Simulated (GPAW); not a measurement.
# Calculated records

```
! title: Ballistic transport through a Bi chain with one Ge atom in line, cheap and dear
! method: GPAW LCAO, PAW setups; Landauer transmission from Green's functions with principal layers (ASE), zero bias (and 1 further level or step)
! program: GPAW 26.7.0
! settings of one run: DZP basis, PBE, grid spacing 0.2 Å, smearing width 0.1 eV, energies (-2, 2, 0.05) eV, broadening 0.0001 eV, 1×1×3 SCF mesh, 19 k-points along the leads, period 5.8 Å, temperature 300 K, bias (0.1, 0.2, 0.5, 1, 1.5, 2) V
! cost: 6 runs, 3.8 min in all on 1 thread of Intel Xeon Platinum 8259CL at 2.50GHz (Skylake/Cascade Lake), shared host (the runs of this entry)
! notes: The geometry was built from estimated bond lengths and not relaxed, so the numbers describe this model structure. Spin-orbit coupling is left out, which matters for the heavy atoms here. The currents use the zero-bias T(E) throughout, which holds only while the bias is small against the distance to the nearest feature.
! conductance: 2.90 G₀
! transmission at the Fermi level, mean of the spins: 2.90
! thermopower: about 0 (under 1.5 μV/K)
CELL_PARAMETERS angstrom
9.00000 0.00000 0.00000
0.00000 9.00000 0.00000
0.00000 0.00000 25.54820
ATOMIC_POSITIONS crystal
Bi 0.50000 0.50000 0.05676
Bi 0.50000 0.50000 0.17027
Bi 0.50000 0.50000 0.28378
Bi 0.50000 0.50000 0.39729
Ge 0.50000 0.50000 0.50000
Bi 0.50000 0.50000 0.60271
Bi 0.50000 0.50000 0.71622
Bi 0.50000 0.50000 0.82973
Bi 0.50000 0.50000 0.94324
```

[Logs are printed without paths, hosts, clocks, repeated set-up lines and the standing remarks that a program may print on its own settings, such as how far it seeks lower states.]

[Hosts, paths, dates, database ids (printed as entryN), source tags and the programs' standing remarks are cut or masked in the printed files.]
